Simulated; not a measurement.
The electronic bands computed for Ag chain started as a strip of triangles.

Level of theory: DFT r2SCAN, plane waves, PAW; channels and complex bands of a perfect chain. Run with cutoff 500 eV, 1×1×30 k-mesh, smearing width 0.05 eV.

Electronic bands along the path, in eV, zero at the Fermi level:

```csv
point,band 16,band 17,band 18,band 19,band 20,band 21,band 22,band 23
Γ,-3.20,-3.09,-3.01,-2.67,-0.33,1.91,2.05,4.38
halfway,-3.40,-3.37,-3.36,-1.94,1.05,3.74,3.92,5.66
Z,-3.46,-2.80,-2.80,2.72,2.72,5.76,5.76,7.74
```

Question: Describe the result.

An even count of 38 valence electrons could fill 19 bands, but bands overlap in energy here, so the system is a metal. Of the bands kept, 2 cross the Fermi level on this path.

Cost of the run (SCF, transmission, bands and DOS, r2SCAN, Ag, 2 atoms, k-mesh 1×1×30, cutoff 500 eV): 13 s of wall time on 4 threads of Intel Xeon 6975P-C (Granite Rapids), shared host.

[Logs are printed without paths, hosts, clocks, repeated set-up lines and the standing remarks that a program may print on its own settings, such as how far it seeks lower states.]

[Hosts, paths, dates, database ids (printed as entryN), source tags and the programs' standing remarks are cut or masked in the printed files.]
